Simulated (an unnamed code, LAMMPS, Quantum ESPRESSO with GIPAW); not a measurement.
# Separating shift and quadrupolar coupling in 27Al MQMAS of a model aluminosilicate glass

The model is an aluminosilicate glass of 35 atoms, Si4Al6Ca4O21, relaxed by DFT; shifts by GIPAW (PBE, against aqueous Al3+), field gradients by PAW. The triple-quantum MAS spectrum is simulated at 14.1 T (156.6 MHz, spin 5/2), sheared, with both axes in ppm so that δ_F1 = δ_iso − (10/17) δ_QIS and the centre of gravity δ_F2 = δ_iso + δ_QIS.

```
ridge  atoms  δ_F1 (ppm)  δ_F2 (ppm)
    1      1      102.88       35.31
    2      1       93.04       27.42
    3      1       85.08       59.61
    4      1       84.74       63.24
    5      1       84.65       32.75
    6      1       60.08        1.42
```

**Question.** Find δ_iso and P_Q for each ridge.

δ_iso = (17 δ_F1 + 10 δ_F2) / 27 and δ_QIS = (17/27)(δ_F2 − δ_F1) = −6000 (P_Q/ν0)² ppm, with P_Q = |C_Q| (1 + η²/3)^½.

| ridge | δ_iso (ppm) | P_Q (MHz) | surroundings in the model | mean bond (Å) | bridge angle (°) |
| --- | --- | --- | --- | --- | --- |
| 1 | 77.9 | 13.18 | Al[4] | 1.795 | 122 |
| 2 | 68.7 | 12.99 | Al[4] | 1.770 | 127 |
| 3 | 75.6 | 8.09 | Al[4] | 1.749 | 133 |
| 4 | 76.8 | 7.44 | Al[4] | 1.793 | 129 |
| 5 | 65.4 | 11.55 | Al[4] | 1.805 | 136 |
| 6 | 38.4 | 12.28 | Al[5] | 1.906 | 125 |

The last columns come from the model and can't be read from the spectrum alone. Sites with P_Q over about 8 MHz are hard to excite and would be weak in a measured spectrum. By surroundings the 27Al shifts are Al[4]: 65.4 to 77.9; Al[5]: 38.4 ppm. The shares of structural units belong to this one small cell, cooled at 100 K/ps, and are not those of a real glass; strain and the lack of motion tend to raise C_Q of tetrahedral and modifier sites. Non-bridging oxygen on aluminium is rare in real glasses unless modifiers are in large excess, and a fast quench makes more of it. In tests on four oxide crystals this set-up gave field gradients 4 to 9 % above those of a second PAW code at oxygen, and 6 % below at Al in corundum. The k mesh (2×2×2, shifted) is coarse and was not converged for this cell. The reference line of 27Al has a scatter of 4.0 ppm.

Measured cost of this study's runs, whether or not they are used above (PBE, Ca4Al6Si4O21, 35 atoms, k-mesh 2×2×2), on shared hosts:

| program | run | cutoff | hardware | wall time |
| --- | --- | --- | --- | --- |
| unnamed code | SCF and fields at the nuclei | 420 eV | 4 threads of Arm Neoverse V1 | 22 s |

Each time is that of one step. Some steps read the files of earlier runs, which need not all be listed here.

[Logs are printed without paths, hosts, clocks, repeated set-up lines and the standing remarks that a program may print on its own settings, such as how far it seeks lower states.]

[Hosts, paths, dates, database ids (printed as entryN), source tags and the programs' standing remarks are cut or masked in the printed files.]

[Where a shifted k mesh is named, it is that of the shielding runs; field gradients and relaxations by the unnamed code can have run on the unshifted mesh.]

[This study's Quantum ESPRESSO runs used a patched development version (8.0dev).]
